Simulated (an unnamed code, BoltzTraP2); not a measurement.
# Carriers in NaCuBr2 (invented, alpha-NaFeO2 type), part 2 of 4

Wanted: the gap, valleys, effective masses and constant-relaxation-time transport of NaCuBr2 (invented, alpha-NaFeO2 type).

unnamed code; DFT PBEsol, scalar-relativistic, plane waves, PAW.

So far, gap on the ground-state mesh (eV): step 2 (a first look on a coarse mesh) 1.03; step 3 (relaxing cell and atoms) 1.20; step 4 (relaxing cell and atoms, k-mesh 9×9×9, smearing width 0.02 eV) 1.21. The relaxed cell has a = 3.936, c = 19.389 Å (conventional setting).

### Step 5. Tight relaxation

The runs that follow take small differences, which need a base closer to rest than an ordinary relaxation gives.

input.yaml

```yaml
crystal:
  lattice:
    - [1.9679503737, 1.136196678, 6.4631666478]
    - [-1.9679503737, 1.136196678, 6.4631666478]
    - [0.0, -2.272393356, 6.4631666478]
  atoms:
    - { symbol: Na, position: [1.0, 0.0, 0.0] }
    - { symbol: Cu, position: [0.5, 0.5, 0.5] }
    - { symbol: Br, position: [0.2385382452, 0.2385382452, 0.2385382452] }
    - { symbol: Br, position: [0.7614617548, 0.7614617548, 0.7614617548] }
kpoints:
  mp_grid: { grid: [9, 9, 9] }
hamiltonian:
  xc: pbesol
scf:
  occupations: { method: fixed }
output:
  forces: true
  stress: true
  eigenvalues: true
  write_density: true
  write_potential: true
  elf: true
  volumetric_format: npy
relax:
  adjacent_minimum: "off"
  f_tol: 0.001
  max_steps: 60
  cell: { stress_tol: 0.01 }
```

The run is started by

```sh
dft run input.yaml --threads 2 --pin off --max-ram 5120MiB --backend cpu --events-out ev --progress --plain --runs-dir out
```

Numbers of over 12 decimals in the logs are rounded to 6 here.

The program printed:

```text
[...]
Crystal: 4 atoms, lattice volume = 86.709 Å³
Basis set: ecut = 420 eV, 1719 PW (Γ), FFT grids on a1−a2, a2, −a2+a3, exchange–correlation on 54×96×54 points (8 copies of the dense FFT grid, shifted against one another)
Bands: 26, of which v1, the nominal top of the filled ones, is band 21 counted from 1 (20 counted from 0)
Symmetry: 12 space group operations
[...]
k-points: 85 of 729
[...]
SCF iter   1: F=—  HF=-13540.702857 eV  |F-HF|=—  |Δ(HF+E_count)|=         —  Δρ=8.16e-3  dr2=3.51e-2  ethr=1.77e-3  ⟨swp⟩=5.6  Hψ=8086  notcnv=0  defer=253
[...]
SCF iter   7: F=-13540.693738 eV  HF=-13540.693738 eV  |F-HF|=5.00e-9  |Δ(HF+E_count)|=   7.63e-7  Δρ=8.44e-6  dr2=7.53e-8  ethr=2.38e-10  ⟨swp⟩=14.4  Hψ=20048  notcnv=0
SCF 1 converged in 7 iterations: F = -13540.693738 eV  dr2 = 7.53e-8
[...]
relax step   1: F+E_penalty+E_count = -13540.69373787 eV  Δ(F+E_penalty+E_count) = +0.000e0 eV  max|allowed force component| = 2.125e-3 eV/Å  Δτ_max = 0.0000 Å  P = -0.016 GPa  Ω = 86.709 Å³  (7 SCF iters, dr2 threshold 1.00e-7 eV, accepted)
Crystal: 4 atoms, lattice volume = 86.685 Å³
[...]
SCF iter   5: F=-13540.693751 eV  HF=-13540.693751 eV  |F-HF|=2.60e-10  |Δ(HF+E_count)|=   2.48e-9  Δρ=9.19e-7  dr2=9.40e-10  ethr=4.51e-12  ⟨swp⟩=11.5  Hψ=15185  notcnv=0
SCF 2 converged in 5 iterations: F = -13540.693751 eV  dr2 = 9.40e-10
relax step   2: F+E_penalty+E_count = -13540.69375127 eV  Δ(F+E_penalty+E_count) = -1.340e-5 eV  max|allowed force component| = 3.431e-4 eV/Å  Δτ_max = 0.0003 Å  P = -0.002 GPa  Ω = 86.685 Å³  energy of the carried Pulay correction = +4.952e-6 eV  (5 SCF iters, dr2 threshold 1.89e-9 eV, accepted)
Crystal: 4 atoms, lattice volume = 86.681 Å³
[...]
SCF iter   8: F=-13540.693754 eV  HF=-13540.693754 eV  |F-HF|=3.64e-12  |Δ(HF+E_count)|=  3.64e-12  Δρ=1.09e-8  dr2=6.73e-14  ethr=1.00e-12  ⟨swp⟩=8.2  Hψ=12962  notcnv=0
SCF 3 converged in 8 iterations: F = -13540.693754 eV  dr2 = 6.73e-14
relax step   3: F+E_penalty+E_count = -13540.69375362 eV  Δ(F+E_penalty+E_count) = -2.354e-6 eV  max|allowed force component| = 5.786e-4 eV/Å  Δτ_max = 0.0000 Å  P = +0.001 GPa  Ω = 86.681 Å³  energy of the carried Pulay correction = +5.783e-6 eV  (8 SCF iters, accepted)
[...]
SCF iter   7: F=-13540.693749 eV  HF=-13540.693749 eV  |F-HF|=0.00e0  |Δ(HF+E_count)|=    0.00e0  Δρ=3.60e-8  dr2=6.88e-13  ethr=1.00e-12  ⟨swp⟩=11.1  Hψ=13096  notcnv=0
SCF 4 converged in 7 iterations: F = -13540.693749 eV  dr2 = 6.88e-13
relax step   4: F+E_penalty+E_count = -13540.69374882 eV  Δ(F+E_penalty+E_count) = +4.809e-6 eV  max|allowed force component| = 5.794e-4 eV/Å  Δτ_max = 0.0000 Å  P = +0.001 GPa  Ω = 86.681 Å³  stress off target by 8.56e-4 GPa  SCF on the basis re-selected at this cell (its energy is not comparable with the rows above)  (7 SCF iters)
[...]
SCF converged after 7 iterations
Free energy (F): -13540.693749 eV
[...]
Internal energy: -13540.693749 eV  (E = F + TS)
E sigma→0 (E₀):  -13540.693749 eV
Fermi energy:    6.369393 eV
[...]
--- Forces (eV/Å), atoms counted from 1 ---
  atom   1  Na     0.00000000     0.00000000     0.00000000
  atom   2  Cu     0.00000000     0.00000000     0.00000000
  atom   3  Br     0.00000000    -0.00000000    -0.00057945
  atom   4  Br     0.00000000     0.00000000     0.00057945
  max |Σ_I F_I| component: 8.94e-30 eV/Å
--- Stress (GPa, compression-positive) ---
        0.000856       0.000000       0.000000
        0.000000       0.000856       0.000000
        0.000000       0.000000      -0.000015
  P = ⅓ Tr σ = 0.0006 GPa (0.006 kbar)
--- Band table (eV; the first three rows and the last of 85) ---
  k-point 0: bands = [... 17 lower, 5.3106, 5.4556, 6.3223, 6.3223, 7.5749, 9.7703, 12.6898, 12.6898, ... 1 higher]
  k-point 1: bands = [... 17 lower, 5.3849, 5.5074, 6.1579, 6.2815, 8.1723, 10.2655, 11.7917, 12.9731, ... 1 higher]
  k-point 2: bands = [... 17 lower, 5.4810, 5.5626, 5.9926, 6.2232, 9.2906, 10.5413, 11.6798, 13.2946, ... 1 higher]
  k-point 84: bands = [... 17 lower, 5.3807, 5.5400, 6.1484, 6.3320, 9.4756, 10.1705, 11.8249, 12.4840, ... 1 higher]
--- Relaxed structure (3 steps of the walk, 3 accepted, 1 SCFs on fresh bases) ---
[...]
cell:  # Å, volume = 86.6814 Å³
    - [1.966911, 1.135596, 6.467944]
    - [-1.966911, 1.135596, 6.467944]
    - [0, -2.271193, 6.467944]
  atoms:
    - { symbol: Na, position: [1.0, 0.0, 5.551115123125783e-17] }
    - { symbol: Cu, position: [0.500000, 0.500000, 0.500000] }
    - { symbol: Br, position: [0.238524, 0.238524, 0.238524] }
    - { symbol: Br, position: [0.761476, 0.761476, 0.761476] }
```

Run time: 22 s. Hardware: 2 threads of Arm Neoverse V2, shared host; peak memory 0.47 GiB; 44 s of CPU time.

The steps of the relaxation:

```csv
step,energy less that of the first step (eV),largest force component (eV/Å),pressure (GPa),volume (Å³)
1,0.0000,0.0021,-0.02,86.71
2,0.0000,0.0003,0.00,86.69
3,0.0000,0.0006,0.00,86.68
4*,0.0000,0.0006,0.00,86.68
```

Relaxation steps marked * repeat the geometry before them on a plane-wave basis chosen anew for their cell, so energy and pressure can jump there.

Forces are held to the 12 operations that the run works with; a distortion that breaks them can't arise in this run.

| conventional cell, symmetrised | before | after | change |
| --- | --- | --- | --- |
| a (Å) | 3.936 | 3.934 | -0.1 % |
| b (Å) | 3.936 | 3.934 | -0.1 % |
| c (Å) | 19.389 | 19.404 | +0.1 % |
| volume (Å³/atom) | 21.68 | 21.67 | -0.0 % |

This step gave:

* pressure: 5.65e-4 GPa
* volume per atom: 21.67 Å³

ELF in the ac plane of the conventional cell at fractional y = 0.000, with atoms of Na and Cu and Br within 0.2 Å of it. It is the smooth field of the valence electrons, not physical close to the nuclei.

Ten even steps from '_' (0.02) to '@' (0.84), each cell a mean:
```
++++--..__::::--::..__..==++
______::++##%%%%##**==..____
____..::++**######**==..____
............................
%%%%%%**--........::==##%%%%
..--%%@@%%==..__::++@@@@**::
##%%@@@@##--____..==%%@@@@%%
**++==--..__________..--++**
________............________
____..::++##%%%%##**==::____
......::==**%%%%##**--......
**==::......::::::......--++
++--::....::------::....::==
......::++##%%%%%%**==......
______::==**####**++--..____
____________________________
####**==::________..--++####
++##@@@@##==..__::++%%@@%%**
::==%%@@##--..__::++%%@@##--
%%##**==::..........--++##%%
______....::::::::::..______
____..--++##%%%%##**==::____
..____..==**######++--..____
==++==..__........____::++++
```
Columns run along a (3.9 Å), rows up along c (19.4 Å), edges of the conventional cell, whose origin can differ from the input's. Atoms in or near the plane, at fractional coordinates: Na at (0.00, 0.00), Cu at (0.00, 0.50), Br at (0.00, 0.24), Br at (0.00, 0.76).

Electrostatic potential energy in the ac plane of the conventional cell at fractional y = 0.000, with atoms of Na and Cu and Br within 0.2 Å of it. With pseudopotentials it is smooth inside the atoms' cores, unlike the true potential.

Values in eV, 24 rows by 14 columns, each cell a mean:
```
-32 -22  -4   4   7   9   9   9   9   8   6   2 -11 -28
  7   7   8   8   8   8   7   7   8   8   9   8   8   7
 10  10  10  10   9   7   6   5   6   8   9  10  10  10
 10  10  10  10   9   8   7   6   7   8   9  10  10  10
-15  -9   0   6   8   8   8   8   8   8   8   4  -4 -13
-57 -57 -41  -6   6   9  10  10  10   8   3 -20 -51 -57
-31 -24  -9   4   8   9   9   9   9   9   7  -1 -16 -28
  9   9   9   9   8   7   7   6   7   8   8   9   9   9
 10  10  10   9   8   8   7   7   7   8   9   9  10  10
 10  10  10  10   9   8   7   6   7   8   9  10  10  10
  3   4   7   8   8   7   6   6   7   8   9   8   6   3
-41 -36 -20   0   7   9   9  10   9   8   5  -8 -28 -39
-34 -28 -13   2   8   9   9   9   9   8   6  -3 -20 -32
  7   8   8   9   8   7   6   6   6   8   9   9   8   7
 10  10  10  10   9   8   7   7   7   8   9  10  10  10
 10  10   9   9   8   7   7   6   7   8   8   9  10  10
  7   7   8   8   8   8   7   7   7   8   8   8   8   7
-43 -37 -19   1   7   9   9   9   9   8   6  -6 -28 -41
-56 -53 -35  -4   6   9  10  10   9   8   4 -16 -45 -55
 -3   0   5   8   8   8   7   7   8   8   8   7   3  -1
 10  10  10  10   9   8   7   6   7   8   9  10  10  10
 10  10  10  10   9   7   6   5   6   8   9  10  10  10
  5   6   7   8   8   8   8   8   8   8   8   8   6   5
-43 -33  -9   3   7   8   9   9   9   8   6   0 -18 -40
```
Columns run along a (3.9 Å; values clipped at the 3rd and 97th percentile), rows up along c (19.4 Å), edges of the conventional cell, whose origin can differ from the input's. Atoms in or near the plane, at fractional coordinates: Na at (0.00, 0.00), Cu at (0.00, 0.50), Br at (0.00, 0.24), Br at (0.00, 0.76).

Valence density in the ac plane of the conventional cell at fractional y = 0.000, with atoms of Na and Cu and Br within 0.2 Å of it. It is the smooth field of the valence electrons, not physical close to the nuclei.

Ten steps, logarithmic in the rise over the least value, from '_' (0 e/Å³) to '@' (30 e/Å³), each cell a mean:
```
**++::________________..==**
____________......__________
__________..........________
____________......__________
::::::..____________....::::
..::--::..__________..----::
::::::..____________..::::::
____________________________
____________________________
____________......__________
....______..........____....
@@%%==..____________..::**@@
%%##==..____________..::++%%
__________..........________
______________..____________
____________________________
....______________________..
::--::::..__________..::--::
::::--::..__________..::--::
::......______________....::
____________......__________
__________..........________
______________..____________
##**--________________..++##
```
Columns run along a (3.9 Å), rows up along c (19.4 Å), edges of the conventional cell, whose origin can differ from the input's. Atoms in or near the plane, at fractional coordinates: Na at (0.00, 0.00), Cu at (0.00, 0.50), Br at (0.00, 0.24), Br at (0.00, 0.76).

### Step 6. Bands over the whole zone

A mesh of 18×18×18 points at fixed density shows where the extrema lie and feeds the interpolation.

input.yaml

```yaml
crystal:
  lattice:
    - [1.9669105749, 1.1355963499, 6.4679436437]
    - [-1.9669105749, 1.1355963499, 6.4679436437]
    - [0.0, -2.2711926998, 6.4679436437]
  atoms:
    - { symbol: Na, position: [1.0, 0.0, 0.0] }
    - { symbol: Cu, position: [0.5, 0.5, 0.5] }
    - { symbol: Br, position: [0.2385236408, 0.2385236408, 0.2385236408] }
    - { symbol: Br, position: [0.7614763592, 0.7614763592, 0.7614763592] }
kpoints:
  mp_grid: { grid: [9, 9, 9] }
  band_path:
    path:
      - [[0.0, 0.0, 0.0], [0.5, 0.5, 0.5], [0.81278274, 0.18721726, 0.5]]
      - [[0.5, -0.18721726, 0.18721726], [0.5, 0.0, 0.0], [0.0, 0.0, 0.0], [0.34360863, -0.34360863, 0.0]]
      - [[0.65639137, 0.0, 0.34360863], [0.5, 0.0, 0.5], [0.0, 0.0, 0.0]]
    npoints: 8
hamiltonian:
  xc: pbesol
scf:
  occupations: { method: gaussian, width: 0.01 }
  n_extra_bands: 10
output:
  eigenvalues: true
  boltztrap: { nscf_kmesh: [18, 18, 18] }
checkpoint:
  read: start.run
  write: ck
  compress: false
  write_wavefunctions: false
  write_every: 100000
```

The program printed:

```text
Warning: checkpoint.read: basis.xc_grid differs: saved 2, current 1 (points along each axis for each point of the dense box; where the key is left out runs that use forces, runs that use the stress, dielectric runs by a finite field, finite-displacement phonons, runs of phonons.displacement_patterns under a GGA or a meta-GGA, phonons by method: dfpt, dielectric runs by the response, runs on support functions, runs on [...]
Warning: checkpoint.read: basis.fft_grid_basis: the saved state records [[1, -1, 0], [0, 1, 0], [0, -1, 1]]; without it this run's FFT boxes would lie on [[1, 0, -1], [0, 1, -1], [0, 0, 1]]; this run lays them on the saved basis, on which the saved density and orbitals are stored
[...]
Crystal: 4 atoms, lattice volume = 86.681 Å³
Basis set: ecut = 420 eV, 1719 PW (Γ), FFT grids on a1−a2, a2, −a2+a3
Bands: 31, of which v1, the nominal top of the filled ones, is band 21 counted from 1 (20 counted from 0)
Symmetry: 12 space group operations
[...]
k-points: 85 of 729
[...]
SCF iter   2: F=-13540.693782 eV  HF=-13540.693782 eV  |F-HF|=5.92e-9  |Δ(HF+E_count)|=   8.20e-9  Δρ=3.00e-6  dr2=4.37e-9  ethr=4.44e-12  ⟨swp⟩=6.7  Hψ=10528  notcnv=0
SCF 1 converged in 2 iterations: F = -13540.693782 eV  dr2 = 4.37e-9
[...]
NSCF: frozen V_eff on 59 k-points
[...]
SCF converged after 2 iterations
Free energy (F): -13540.693782 eV
[...]
Internal energy: -13540.693782 eV  (E = F + TS)
E sigma→0 (E₀):  -13540.693782 eV
Fermi energy:    6.972235 eV
[...]
--- Band table (eV; the first three rows and the last of 85) ---
  k-point 0: bands = [... 17 lower, 5.3107, 5.4556, 6.3223, 6.3223, 7.5749, 9.7704, 12.6898, 12.6898, ... 6 higher]
  k-point 1: bands = [... 17 lower, 5.3850, 5.5075, 6.1580, 6.2815, 8.1723, 10.2655, 11.7917, 12.9731, ... 6 higher]
  k-point 2: bands = [... 17 lower, 5.4811, 5.5626, 5.9927, 6.2233, 9.2906, 10.5414, 11.6798, 13.2946, ... 6 higher]
  k-point 84: bands = [... 17 lower, 5.3808, 5.5400, 6.1484, 6.3320, 9.4756, 10.1706, 11.8250, 12.4840, ... 6 higher]
```

It took 29 s on 2 threads; peak memory 0.86 GiB.

Numbers from this step:

| Property | Result |
| --- | --- |
| free energy | -13540.6938 eV |

Electronic bands along the path, in eV, zero at the Fermi level of the run; v1 is the highest filled band, c1 the lowest empty one:

```csv
point,v4,v3,v2,v1,c1,c2,c3,c4
Γ,-1.66,-1.52,-0.65,-0.65,0.60,2.80,5.72,5.72
halfway,-1.66,-1.52,-0.62,-0.62,1.32,2.84,5.42,5.82
T,-1.66,-1.52,-0.60,-0.60,2.17,2.75,4.86,5.93
halfway,-1.51,-1.40,-1.03,-0.81,2.95,3.67,5.46,5.47
H2,-1.45,-1.44,-0.93,-0.87,2.86,4.17,5.12,5.56
jump to H0,-1.45,-1.44,-0.93,-0.87,2.86,4.17,5.12,5.56
halfway,-1.47,-1.46,-0.92,-0.86,2.95,4.90,5.14,5.41
L,-1.50,-1.48,-0.88,-0.73,2.41,3.90,5.14,5.28
halfway,-1.48,-1.40,-0.99,-0.76,2.54,3.50,4.86,6.27
Γ,-1.66,-1.52,-0.65,-0.65,0.60,2.80,5.72,5.72
halfway,-1.44,-1.43,-0.98,-0.80,2.93,3.68,4.83,6.36
S0,-1.44,-1.44,-0.93,-0.88,2.87,4.55,4.86,5.47
jump to S2,-1.44,-1.44,-0.93,-0.88,2.87,4.55,4.86,5.47
halfway,-1.49,-1.47,-0.82,-0.77,2.13,3.63,4.72,5.28
F,-1.50,-1.48,-0.70,-0.66,1.61,2.92,4.39,6.03
halfway,-1.49,-1.43,-0.87,-0.73,2.47,2.98,5.01,6.51
Γ,-1.66,-1.52,-0.65,-0.65,0.60,2.80,5.72,5.72
```

The path shows an indirect gap of 1.20 eV (valence top at T, conduction bottom at Γ). The least direct gap is 1.25 eV.

### Step 7. Effective masses

Central differences along 13 directions give the curvature at each extremum. Two step lengths are used, which the caption names.

input.yaml, the sections that differ from step 6:

```yaml
kpoints:
  mp_grid: { grid: [9, 9, 9] }
output:
  eigenvalues: true
  eigenstates:
    kpoints:
      - [0.0, 0.0, 0.0]
      - [0.002504348, -0.002504348, 0.0]
      - [0.001445886, 0.001445886, -0.002891772]
      - [0.008235242, 0.008235242, 0.008235242]
      - [0.002793238, -0.000748446, -0.002044792]
      - [0.000748446, -0.002793238, 0.002044792]
      - [0.007594037, 0.004052354, 0.005823195]
      - [-0.004052354, -0.007594037, -0.005823195]
      [... 151 more points cut here ...]
# crystal, hamiltonian, scf, checkpoint: as in step 6
```

The program printed:

```text
[...]
Crystal: 4 atoms, lattice volume = 86.681 Å³
Basis set: ecut = 420 eV, 1719 PW (Γ), FFT grids on a1−a2, a2, −a2+a3
Bands: 31, of which v1, the nominal top of the filled ones, is band 21 counted from 1 (20 counted from 0)
Symmetry: 12 space group operations
[...]
k-points: 85 of 729
[...]
SCF iter   2: F=-13540.693782 eV  HF=-13540.693782 eV  |F-HF|=5.92e-9  |Δ(HF+E_count)|=   8.20e-9  Δρ=3.00e-6  dr2=4.37e-9  ethr=4.44e-12  ⟨swp⟩=6.7  Hψ=10528  notcnv=0
SCF 1 converged in 2 iterations: F = -13540.693782 eV  dr2 = 4.37e-9
[...]
SCF converged after 2 iterations
Free energy (F): -13540.693782 eV
[...]
Internal energy: -13540.693782 eV  (E = F + TS)
E sigma→0 (E₀):  -13540.693782 eV
Fermi energy:    6.972235 eV
[...]
--- Band table (eV; the first three rows and the last of 85) ---
  k-point 0: bands = [... 17 lower, 5.3107, 5.4556, 6.3223, 6.3223, 7.5749, 9.7704, 12.6898, 12.6898, ... 6 higher]
  k-point 1: bands = [... 17 lower, 5.3850, 5.5075, 6.1580, 6.2815, 8.1723, 10.2655, 11.7917, 12.9731, ... 6 higher]
  k-point 2: bands = [... 17 lower, 5.4811, 5.5626, 5.9927, 6.2233, 9.2906, 10.5414, 11.6798, 13.2946, ... 6 higher]
  k-point 84: bands = [... 17 lower, 5.3808, 5.5400, 6.1484, 6.3320, 9.4756, 10.1706, 11.8250, 12.4840, ... 6 higher]
```

The job ended after 11 s (2 threads; peak memory 0.46 GiB; 22 s of CPU time).

Numbers from this step:

```yaml
gap: 1.204 eV
least_direct_gap_at_the_extrema: 1.253 eV
```

Principal masses from central differences at 0.008 and 0.03 1/Å; none where several bands meet, where no mass tensor could be fitted or where the gap at the point is too small for a parabola. Band extrema:

```csv
band,point,k1,k2,k3,valleys in the zone,degeneracy,E - E_VBM (eV),direct gap there (eV),m1 (m_e),m2 (m_e),m3 (m_e),DOS mass of one valley (m_e),conductivity mass (m_e),non-parabolicity (1/eV)
conduction,Γ,0,0,0,1,1,1.204,1.253,0.239,0.239,0.247,0.242,0.242,-
valence,T,-0.5,-0.5,-0.5,1,2,0,2.774,-,-,-,-,-,-
valence,F,0,-0.5,-0.5,3,1,-0.0573,2.267,0.897,4.95,9.5,3.48,2.11,-
```

Cartesian directions of the cell. Directional masses, by row:

```csv
band,point,branch from the edge,offset from the edge (eV),m along 100 (m_e),m along 010 (m_e),m along 001 (m_e),m along 110 (m_e),m along 101 (m_e),m along 011 (m_e),m along 111 (m_e)
conduction,Γ,1,0,0.239,0.239,0.247,0.239,0.243,0.243,0.242
valence,T,1,0,3.51,3.53,7.75,3.52,4.83,4.89,4.27
valence,T,2,0,0.563,0.563,7.75,0.563,1.05,1.05,0.819
valence,F,1,0,2.75,1.15,5.03,5.62,3.87,1.94,6.16
valence,F,2,0.0401,2.13,3.02,1.62,1.92,1.09,1.44,1.06
```

The band alignment (eV, zero at the valence-band maximum):

|  | energy (eV) |
| --- | --- |
| conduction Γ | 1.20 |
| valence T | 0.00 |
| valence T | 0.00 |
| valence F | -0.06 |
| valence F | -0.10 |

The refined gap is 1.204 eV, within a few meV of the value on the ground-state mesh.

(Continued in part 3 of 4.)

[Launcher and loader lines and one remark on files are left out of these logs.]

[Logs are printed without paths, hosts, clocks, repeated set-up lines and the standing remarks that a program may print on its own settings, such as how far it seeks lower states.]

[Hosts, paths, dates, database ids (printed as entryN), source tags and the programs' standing remarks are cut or masked in the printed files.]
